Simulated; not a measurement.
**The 1T-PtSe2 bilayer (AA) under a gate**

How does the 1T-PtSe2 bilayer (AA) take up charge from its gate?

Method: plane-wave DFT, PBE-D3(BJ), built-in PAW (set soft_1); PAW set soft_1.

### 1. Starting point

The cell holds 6 atoms: 4 Se and 2 Pt. Cell: a = 3.750 Å, b = 3.750 Å, c = 46.235 Å, α = 90.0°, β = 90.0°, γ = 120.0°. Regions: layer 1: 1T-PtSe2, 3 atoms (2 Se and 1 Pt); layer 2: 1T-PtSe2, 3 atoms (2 Se and 1 Pt). Vacuum lies along c.

Structure file:

```cif
data_structure
_symmetry_space_group_name_H-M 'P 1'
_symmetry_Int_Tables_number 1
_cell_length_a 3.7500
_cell_length_b 3.7500
_cell_length_c 46.2354
_cell_angle_alpha 90.000
_cell_angle_beta 90.000
_cell_angle_gamma 120.000
_cell_volume 563.08
loop_
_atom_site_label
_atom_site_type_symbol
_atom_site_fract_x
_atom_site_fract_y
_atom_site_fract_z
_atom_site_occupancy
Se1 Se 0.66667 0.33333 0.41743 1
Pt2 Pt 0.00000 0.00000 0.44195 1
Se3 Se 0.33333 0.66667 0.46648 1
Se4 Se 0.66667 0.33333 0.53352 1
Pt5 Pt 0.00000 0.00000 0.55805 1
Se6 Se 0.33333 0.66667 0.58257 1
```

### 2. Relaxation

The starting cell is a guess, so the in-plane lattice and the atoms are relaxed first, with the slab cut off from its images along the normal.

File input.yaml:

```yaml
crystal:
  lattice:
    - [3.75, 0.0, 0.0]
    - [-1.875, 3.2475952642, 0.0]
    - [0.0, 0.0, 46.23543559]
  atoms:
    - { symbol: Se, position: [0.6666666667, 0.3333333333, 0.4174287482] }
    - { symbol: Pt, position: [0.0, 0.0, 0.4419523389] }
    - { symbol: Se, position: [0.3333333333, 0.6666666667, 0.4664759295] }
    - { symbol: Se, position: [0.6666666667, 0.3333333333, 0.5335240705] }
    - { symbol: Pt, position: [0.0, 0.0, 0.5580476611] }
    - { symbol: Se, position: [0.3333333333, 0.6666666667, 0.5825712518] }
  periodic: [true, true, false]
kpoints:
  mp_grid: { grid: [12, 12, 1] }
hamiltonian:
  xc: pbe
  dispersion: d3bj
  pseudopotentials: { kind: paw, paw: { folder: soft_1 } }
scf:
  occupations: { method: fermi_dirac, width: 0.05 }
  convergence: { dr2_threshold: 1.0e-09 }
relax:
  f_tol: 0.004
  max_steps: 90
  cell: {}
output:
  write_potential: true
  write_density: true
  volumetric_format: npy
```

Started as:

```console
> dft run input.yaml --threads 4 --pin off --max-ram 16384MiB --backend cpu --events-out ev --progress --plain --runs-dir out
```

Numbers of over 12 decimals in the logs are rounded to 6 here.

Output:

```text
Warning: relax.cell: scf.convergence.dr2_threshold = 1e-9 eV is looser than the 1.92920717431e-10 eV advised for a relaxation that steers and ends on the stress (1e-10 eV for each atom of the cell: 6, times the square of relax.cell.stress_2d_tol = 0.05 N/m over 17.6 Å (the atoms' height at the walk's start and 5 Å past either face), 2.835e-2 GPa, over a crystal's default 0.05). What an SCF threshold leaves in a stress goes as its square root, and in the free energy as the threshold itself, and one threshold admits the most on a small cell: [figures from the program's tests cut] Set scf.convergence.dr2_threshold to 1.92920717431e-10 eV or tighter. [rest of the remark cut]
Engine: dft, x86_64-unknown-linux-gnu
Pseudopotentials: kind: paw
Pseudopotential: Se, paw, valence charge 16, recommended cutoff 420 eV (normal), soft_1/Se.paw
Pseudopotential: Pt, paw, valence charge 18, recommended cutoff 420 eV (normal), soft_1/Pt.paw
Functional definition: PBE
  parameter kappa = 0.804
  parameter beta = 0.066725
  exchange = pbe_x(kappa = kappa, mu = beta*pi^2/3)
  correlation = pbe_c(beta = beta)
Crystal: 6 atoms, lattice volume = 563.077 Å³
Basis set: ecut = 420 eV, 11087 PW (Γ), exchange–correlation on 54×54×640 points (8 copies of the dense FFT grid, shifted against one another)
Bands: 60, of which v1, the nominal top of the filled ones, is band 50 counted from 1 (49 counted from 0)
Symmetry: 12 space group operations
Space group: P-3m1 (ITA 164), of the structure as read, at distance tolerance 8.3e-5 Å
k-points: 19 of 144
Non-local potential: Se, projectors of the file, l = 0: 2, l = 1: 2, l = 2: 3, l = 3: 1
Non-local potential: Pt, projectors of the file, l = 0: 3, l = 1: 2, l = 2: 2, l = 3: 1
PAW form: soft (Blöchl's): semilocal exchange-correlation on the pseudo side does not see the compensation charge
PAW one-centre angular grid: Se, 590 points (default); XC on 64 Gauss nodes
PAW one-centre angular grid: Pt, 590 points (default); XC on 64 Gauss nodes
Initial density: superposition of atomic densities (neutral atoms: chi_scale 0, normalization atom)
Initial wavefunctions: pseudopotential atomic-orbital guess
Functional: x = pbe(κ = 0.804, μ = 0.219515), c = pbe(β = 0.066725)
SCF iter   1: F=—  HF=-46931.224715 eV  |F-HF|=—  |Δ(HF+E_count)|=         —  Δρ=3.74e-2  dr2=8.67e0  ethr=3.10e-3  ⟨swp⟩=13.7  Hψ=6298  notcnv=0  defer=7
preconditioner: auto → Resta (q_TF=auto, 2.045 Å⁻¹)  ε∞=2.1  [insulator: Δε(μ)=1.145 eV  Ē_g=9.904 eV  σ=0.050 eV  W_gap=1.00  n_scr=84 (ndim 8)  ℏωp=10.4 eV  f_vac=0.758  D(μ)=0.00/eV (n_scr^D=0)  ε∞_Penn≈2.1  vacuum switching on, ρ_ref=7.1e-3 e/Å³]
SCF iter   2: F=—  HF=-46930.489329 eV  |F-HF|=—  |Δ(HF+E_count)|=   7.35e-1  Δρ=2.08e-2  dr2=4.32e0  ethr=3.10e-3  ⟨swp⟩=4.5  Hψ=3007  notcnv=0  defer=76
preconditioner: auto → LDOS  [insulator: Δε(μ)=0.296 eV  Ē_g=10.373 eV  σ=0.050 eV  W_gap=0.88  n_scr=84 (ndim 8)  ℏωp=10.4 eV  f_vac=0.759  D(μ)=0.29/eV (n_scr^D=4)  ε∞_Penn≈2.0  β→1.0]
SCF iter   3: F=—  HF=-46929.623308 eV  |F-HF|=—  |Δ(HF+E_count)|=   8.66e-1  Δρ=5.50e-3  dr2=1.22e-1  ethr=3.10e-3  ⟨swp⟩=3.2  Hψ=2232  notcnv=0  defer=58
SCF iter   4: F=—  HF=-46929.610622 eV  |F-HF|=—  |Δ(HF+E_count)|=   1.27e-2  Δρ=1.39e-3  dr2=6.11e-2  ethr=1.22e-4  ⟨swp⟩=4.7  Hψ=2708  notcnv=0  defer=67
SCF iter   5: F=—  HF=-46929.602437 eV  |F-HF|=—  |Δ(HF+E_count)|=   8.18e-3  Δρ=6.13e-4  dr2=1.82e-2  ethr=6.11e-5  ⟨swp⟩=3.3  Hψ=1851  notcnv=0  defer=67
SCF iter   6: F=—  HF=-46929.600458 eV  |F-HF|=—  |Δ(HF+E_count)|=   1.98e-3  Δρ=2.37e-4  dr2=4.71e-4  ethr=1.82e-5  ⟨swp⟩=2.5  Hψ=1535  notcnv=0  defer=67
SCF iter   7: F=—  HF=-46929.600431 eV  |F-HF|=—  |Δ(HF+E_count)|=   2.70e-5  Δρ=5.85e-5  dr2=1.12e-4  ethr=4.71e-7  ⟨swp⟩=3.3  Hψ=2139  notcnv=0  defer=67
SCF iter   8: F=—  HF=-46929.600410 eV  |F-HF|=—  |Δ(HF+E_count)|=   2.13e-5  Δρ=1.64e-5  dr2=4.80e-6  ethr=1.12e-7  ⟨swp⟩=3.1  Hψ=1775  notcnv=0  defer=67
SCF iter   9: F=—  HF=-46929.600518 eV  |F-HF|=—  |Δ(HF+E_count)|=   1.07e-4  Δρ=4.55e-6  dr2=2.51e-7  ethr=4.80e-9  ⟨swp⟩=3.2  Hψ=2023  notcnv=0  defer=67
SCF iter  10: F=—  HF=-46929.600518 eV  |F-HF|=—  |Δ(HF+E_count)|=   1.96e-8  Δρ=1.00e-6  dr2=5.92e-9  ethr=2.51e-10  ⟨swp⟩=4.0  Hψ=2525  notcnv=0  defer=67
SCF iter  11: F=-46929.600518 eV  HF=-46929.600518 eV  |F-HF|=1.65e-9  |Δ(HF+E_count)|=   1.62e-9  Δρ=3.44e-7  dr2=8.97e-10  ethr=1.00e-12  ⟨swp⟩=13.1  Hψ=9174  notcnv=0
SCF 1 converged in 11 iterations: F = -46929.600518 eV  dr2 = 8.97e-10
  greatest PAW one-centre occupation: 1.000 electrons in one spin orbital (limit 2), on the Pt atom at site 4 (counted from 0), in its partial waves of l = 0
relax step   1: F+E_penalty+E_count = -46929.60051767 eV  Δ(F+E_penalty+E_count) = +0.000e0 eV  max|allowed force component| = 2.160e0 eV/Å  Δτ_max = 0.0000 Å  P = +10.863 N/m  Ω = 563.077 Å³  fix = [c, alpha, beta]  reactions: c +0.000 N/m  (11 SCF iters, accepted)
Crystal: 6 atoms, lattice volume = 566.121 Å³
Basis set: ecut = 420 eV, 11111 PW (Γ), exchange–correlation on 54×54×640 points (8 copies of the dense FFT grid, shifted against one another)
Initial density: handed on by an earlier stage of this run
Initial wavefunctions: those handed on with the density
iter 1 solved again at ethr=1.25e-4 eV; its pass at ethr=3.10e-3 eV (dr2=1.25e-1 eV) is discarded
SCF iter   1: F=—  HF=-46930.312033 eV  |F-HF|=—  |Δ(HF+E_count)|=         —  Δρ=6.10e-3  dr2=1.27e-1  ethr=1.25e-4  ⟨swp⟩=3.9  Hψ=6356  notcnv=0
preconditioner: auto → LDOS  [insulator: Δε(μ)=0.376 eV  Ē_g=9.424 eV  σ=0.050 eV  W_gap=0.95  n_scr=84 (ndim 8)  ℏωp=10.4 eV  f_vac=0.753  D(μ)=0.10/eV (n_scr^D=2)  ε∞_Penn≈2.2  β→1.0]
SCF iter   2: F=—  HF=-46930.346143 eV  |F-HF|=—  |Δ(HF+E_count)|=   3.41e-2  Δρ=4.13e-3  dr2=2.81e-1  ethr=1.25e-4  ⟨swp⟩=4.8  Hψ=2964  notcnv=0  defer=4
preconditioner: auto → Resta (q_TF=auto, 2.044 Å⁻¹)  ε∞=2.2  [insulator: Δε(μ)=0.536 eV  Ē_g=9.336 eV  σ=0.050 eV  W_gap=0.99  n_scr=84 (ndim 8)  ℏωp=10.4 eV  f_vac=0.754  D(μ)=0.02/eV (n_scr^D=0)  ε∞_Penn≈2.2  vacuum switching on, ρ_ref=6.3e-3 e/Å³  β→0.5]
SCF iter   3: F=—  HF=-46930.294002 eV  |F-HF|=—  |Δ(HF+E_count)|=   5.21e-2  Δρ=1.68e-3  dr2=3.16e-2  ethr=1.25e-4  ⟨swp⟩=5.1  Hψ=2783  notcnv=0  defer=49
SCF iter   4: F=—  HF=-46930.292862 eV  |F-HF|=—  |Δ(HF+E_count)|=   1.14e-3  Δρ=8.08e-4  dr2=1.60e-2  ethr=3.16e-5  ⟨swp⟩=2.5  Hψ=1454  notcnv=0  defer=55
SCF iter   5: F=—  HF=-46930.291824 eV  |F-HF|=—  |Δ(HF+E_count)|=   1.04e-3  Δρ=3.40e-4  dr2=4.15e-4  ethr=1.60e-5  ⟨swp⟩=2.1  Hψ=1312  notcnv=0  defer=55
[...]
SCF iter  11: F=-46930.347982 eV  HF=-46930.347982 eV  |F-HF|=2.09e-9  |Δ(HF+E_count)|=   3.23e-9  Δρ=1.79e-7  dr2=1.06e-10  ethr=1.00e-12  ⟨swp⟩=12.2  Hψ=8495  notcnv=0
SCF 3 converged in 11 iterations: F = -46930.347982 eV  dr2 = 1.06e-10
relax step   3: F+E_penalty+E_count = -46930.34798216 eV  Δ(F+E_penalty+E_count) = -5.589e-2 eV  max|allowed force component| = 1.885e-1 eV/Å  Δτ_max = 0.1947 Å  P = +0.028 N/m  Ω = 556.276 Å³  energy of the carried Pulay correction = +4.752e-4 eV  fix = [c, alpha, beta]  reactions: c +0.000 N/m  (11 SCF iters, accepted)
[...]
relax step   4: F+E_penalty+E_count = -46930.35130492 eV  Δ(F+E_penalty+E_count) = -3.323e-3 eV  max|allowed force component| = 4.754e-2 eV/Å  Δτ_max = 0.0359 Å  P = -0.017 N/m  Ω = 558.357 Å³  energy of the carried Pulay correction = +3.292e-4 eV  fix = [c, alpha, beta]  reactions: c -0.000 N/m  (9 SCF iters, accepted)
[...]
relax step   5: F+E_penalty+E_count = -46930.35179077 eV  Δ(F+E_penalty+E_count) = -4.858e-4 eV  max|allowed force component| = 1.488e-2 eV/Å  Δτ_max = 0.0208 Å  P = +0.086 N/m  Ω = 558.577 Å³  energy of the carried Pulay correction = +3.138e-4 eV  fix = [c, alpha, beta]  reactions: c +0.000 N/m  (9 SCF iters, accepted)
[...]
relax step   6: F+E_penalty+E_count = -46930.35181183 eV  Δ(F+E_penalty+E_count) = -2.106e-5 eV  max|allowed force component| = 1.935e-3 eV/Å  Δτ_max = 0.0019 Å  P = +0.008 N/m  Ω = 558.668 Å³  energy of the carried Pulay correction = +3.074e-4 eV  fix = [c, alpha, beta]  reactions: c +0.000 N/m  (8 SCF iters, accepted)
Basis set: ecut = 420 eV, 10955 PW (Γ), exchange–correlation on 50×50×640 points (8 copies of the dense FFT grid, shifted against one another)
Initial wavefunctions: pseudopotential atomic-orbital guess (no wavefunctions were taken with the density)
iter 1 solved again at ethr=7.35e-7 eV; its pass at ethr=3.10e-3 eV (dr2=7.35e-4 eV) is discarded
SCF iter   1: F=—  HF=-46930.351463 eV  |F-HF|=—  |Δ(HF+E_count)|=         —  Δρ=8.06e-6  dr2=6.97e-8  ethr=7.35e-7  ⟨swp⟩=6.2  Hψ=11079  notcnv=0
eigensolver tolerance schedule: the retry pair's looser diagonalisation over-reported the residual by 10544.28 of it (diagonalisation noise at an unbounded share of the residual, at the tolerance the schedule requests for it); recorded, not acted on — ethr = c·dr2/N_el stays at c = 1.0e-1
preconditioner: auto → LDOS  [insulator: Δε(μ)=0.253 eV  Ē_g=9.585 eV  σ=0.050 eV  W_gap=0.85  n_scr=84 (ndim 8)  ℏωp=10.4 eV  f_vac=0.762  D(μ)=0.31/eV (n_scr^D=4)  ε∞_Penn≈2.2  β→1.0]
SCF iter   2: F=—  HF=-46930.351554 eV  |F-HF|=—  |Δ(HF+E_count)|=   9.10e-5  Δρ=2.13e-6  dr2=2.53e-8  ethr=6.97e-11  ⟨swp⟩=5.7  Hψ=4098  notcnv=0
SCF iter   3: F=—  HF=-46930.351554 eV  |F-HF|=—  |Δ(HF+E_count)|=   1.94e-9  Δρ=1.68e-6  dr2=4.00e-8  ethr=2.53e-11  ⟨swp⟩=3.1  Hψ=2046  notcnv=0
SCF iter   4: F=—  HF=-46930.351554 eV  |F-HF|=—  |Δ(HF+E_count)|=   3.49e-9  Δρ=2.78e-7  dr2=2.26e-9  ethr=2.53e-11  ⟨swp⟩=2.5  Hψ=1628  notcnv=0
SCF iter   5: F=—  HF=-46930.351554 eV  |F-HF|=—  |Δ(HF+E_count)|=  1.02e-10  Δρ=3.25e-7  dr2=4.07e-9  ethr=1.00e-12  ⟨swp⟩=18.9  Hψ=9140  notcnv=0
SCF iter   6: F=-46930.351554 eV  HF=-46930.351554 eV  |F-HF|=4.00e-10  |Δ(HF+E_count)|=  1.02e-10  Δρ=8.06e-8  dr2=2.74e-10  ethr=1.00e-12  ⟨swp⟩=8.4  Hψ=6847  notcnv=0
SCF 7 converged in 6 iterations: F = -46930.351554 eV  dr2 = 2.74e-10
relax step   7: F+E_penalty+E_count = -46930.35155363 eV  Δ(F+E_penalty+E_count) = +2.582e-4 eV  max|allowed force component| = 1.934e-3 eV/Å  Δτ_max = 0.0000 Å  P = +0.000 N/m  Ω = 558.668 Å³  fix = [c, alpha, beta]  reactions: c +0.000 N/m  stress off target by 2.17e-4 N/m on what of the cell is left free  SCF on the basis re-selected at this cell (its energy is not comparable with the rows above)  (6 SCF iters)
basis re-selected at this cell: Δ(F+E_penalty+E_count) = +2.582e-4 eV, ΔP = -0.007 N/m vs the last step (what re-selecting the basis moved, of the pressure what is left beyond the Pulay correction that the steps carried, after the strain that the cell walked since its last selection, with what the two solves' SCF thresholds leave and, on support functions, any second-order correction that the steps lacked; it is no measure of the basis error at this ecutwfc). The dense FFT grid was sized anew with the basis: this SCF ran on 25×25×320 points, the steps before it on 27×27×320, so part of this shift can come from that change (see relax.cell in the input reference). [rest of the remark cut]
WARN: The output density's exchange-correlation potential varies sharply where the density is thin. Do not read a vacuum level from v_tot or v_xc, or from such a field of the output density. On a cell that repeats whose density bears no net charge and no dipole along the vacuum's axis use v_es (v_loc + v_h of the components); under efield.dipole_correction with no amplitude use v_es + v_field, which holds any externa [...]
SCF converged after 6 iterations
Free energy (F): -46930.351554 eV
Harris-Foulkes:  -46930.351554 eV  (|F-HF|=4.00e-10)
Internal energy: -46930.348167 eV  (E = F + TS)
E sigma→0 (E₀):  -46930.349860 eV
Entropy (-TS):   -0.003387 eV (-0.564 meV/atom)
Fermi energy:    -4.691275 eV
--- Per-component energies (eV) ---
  E_band       = -3704.808092
  E_kinetic    = 1634.126546
  E_local      = -644740.948507  (includes V_loc(G=0)·N_el)
  E_nonlocal   = -1008.590228
  E_hartree    = 321352.633938
  E_xc         = -805.091799
  E_vxc        = -904.392226  (∫ρ·V_xc dr)
  E_paw        = -27489.068063  (= ΣΔE_a)
  E_vpaw       = -1390.264749  (= ΣTr[D̂ρ^β])
  E_aug_tail   = 0.000775  (compensation charges beyond the density's cutoff)
  E_ewald      = 304128.898538
  E_disp       = -2.309367  (pairwise vdW)
  E_smearing   = -0.003387  (= −TS)
  E_closure    = 0.000000  (closes the sum)
  Σ components = -46930.351554   (vs F -46930.351554, Δ=0.00e0)
--- Forces (eV/Å), atoms counted from 1 ---
  atom   1  Se     0.00000000     0.00000000    -0.00131264
  atom   2  Pt     0.00000000    -0.00000000     0.00193431
  atom   3  Se     0.00000000    -0.00000000    -0.00087557
  atom   4  Se     0.00000000     0.00000000     0.00087557
  atom   5  Pt     0.00000000     0.00000000    -0.00193431
  atom   6  Se     0.00000000    -0.00000000     0.00131264
  max |Σ_I F_I| component: 2.89e-18 eV/Å
--- 2D stress c σ (N/m, compression-positive) ---
        0.000217       0.000000       0.000000
       -0.000000       0.000217       0.000000
        0.000000       0.000000       0.000000
  P = ½ c Tr σ = 0.0002 N/m
--- Band table (eV; the first three rows and the last of 19) ---
  k-point 0: bands = [... 46 lower, -6.0341, -5.7145, -5.7145, -5.0672, -3.1281, -3.1281, -2.5970, -2.5970, ... 6 higher]
  k-point 1: bands = [... 46 lower, -6.0323, -5.8148, -5.7042, -4.8160, -3.5347, -3.2568, -3.0794, -2.6776, ... 6 higher]
  k-point 2: bands = [... 46 lower, -6.1131, -5.8875, -5.7534, -5.1611, -3.9768, -3.6318, -3.4824, -2.8338, ... 6 higher]
  k-point 18: bands = [... 46 lower, -6.9925, -6.9925, -6.5486, -6.5486, -4.3668, -4.3668, -3.2114, -3.2114, ... 6 higher]
  the weakly bound empty levels are not read free of the cell's end (no_gap_told)
--- Relaxed structure (6 steps of the walk, 6 accepted, 1 SCFs on fresh bases) ---
  F+E_penalty+E_count = -46930.35155363 eV   max|allowed force component| = 1.934e-3 eV/Å   (the final SCF, on the basis selected at the relaxed cell)
  cell:  # Å, volume = 558.6680 Å³
    - [3.735288, 0, 0]
    - [-1.867644, 3.234854, 0]
    - [0, 0, 46.23543559]
  atoms:
    - { symbol: Se, position: [0.666667, 0.333333, 0.418046] }
    - { symbol: Pt, position: [2.127408540908491e-18, 0, 0.446615] }
    - { symbol: Se, position: [0.333333, 0.666667, 0.474479] }
    - { symbol: Se, position: [0.666667, 0.333333, 0.525521] }
    - { symbol: Pt, position: [-2.127408540908618e-18, 0, 0.553385] }
    - { symbol: Se, position: [0.333333, 0.666667, 0.581954] }
```

The job ended after 1.7 min (4 threads of AMD EPYC 7R13 (Zen 3), shared host; peak memory 1.4 GiB).

The steps of the relaxation:

| step | energy less that of the first step (eV) | largest force component (eV/Å) | volume (Å³) |
| --- | --- | --- | --- |
| 1 | 0.0000 | 2.1596 | 563.08 |
| 2 | -0.6916 | 0.2306 | 566.12 |
| 3 | -0.7475 | 0.1885 | 556.28 |
| 4 | -0.7508 | 0.0475 | 558.36 |
| 5 | -0.7513 | 0.0149 | 558.58 |
| 6 | -0.7513 | 0.0019 | 558.67 |
| 7* | -0.7510 | 0.0019 | 558.67 |

Relaxation steps marked * repeat the geometry before them on a plane-wave basis chosen anew for their cell, so energy and pressure can jump there.

The run keeps the 12 symmetry operations that it works with, so distortions that break them were not tested.

| cell as run | before | after | change |
| --- | --- | --- | --- |
| a (Å) | 3.750 | 3.735 | -0.4 % |
| b (Å) | 3.750 | 3.735 | -0.4 % |

The atoms that moved most (Å, along periodic axes as changes of fractional coordinates times the final cell, across vacuum about the mean position):

| atom | dx | dy | dz | length |
| --- | --- | --- | --- | --- |
| Se3 | 0.000 | 0.000 | 0.370 | 0.370 |
| Se4 | 0.000 | 0.000 | -0.370 | 0.370 |
| Pt5 | 0.000 | 0.000 | -0.216 | 0.216 |
| Pt2 | 0.000 | 0.000 | 0.216 | 0.216 |
| Se1 | 0.000 | 0.000 | 0.029 | 0.029 |
| Se6 | 0.000 | 0.000 | -0.029 | 0.029 |

Final coordinates:

```xyz
6
Lattice="3.7353 0.0000 0.0000 -1.8676 3.2349 0.0000 0.0000 0.0000 46.2354" Properties=species:S:1:pos:R:3
Se    1.8676    1.0783   19.3285
Pt    0.0000    0.0000   20.6494
Se    0.0000    2.1566   21.9377
Se    1.8676    1.0783   24.2977
Pt    0.0000    0.0000   25.5860
Se    0.0000    2.1566   26.9069
```

Numbers from this step:

| Item | Value |
| --- | --- |
| energy at zero smearing | -46930.3499 eV |

The lattice constant a goes from 3.750 to 3.735 Å.

(Part 1 of 4 ends here.)

[Logs are printed without paths, hosts, clocks, repeated set-up lines and the standing remarks that a program may print on its own settings, such as how far it seeks lower states.]

[Hosts, paths, dates, database ids (printed as entryN), source tags and the programs' standing remarks are cut or masked in the printed files.]

[Maps of the electrostatic potential energy from the program leave out the sawtooth potential of an applied field or a dipole correction, so their vacuum need not be flat; planar profiles and work functions include it.]
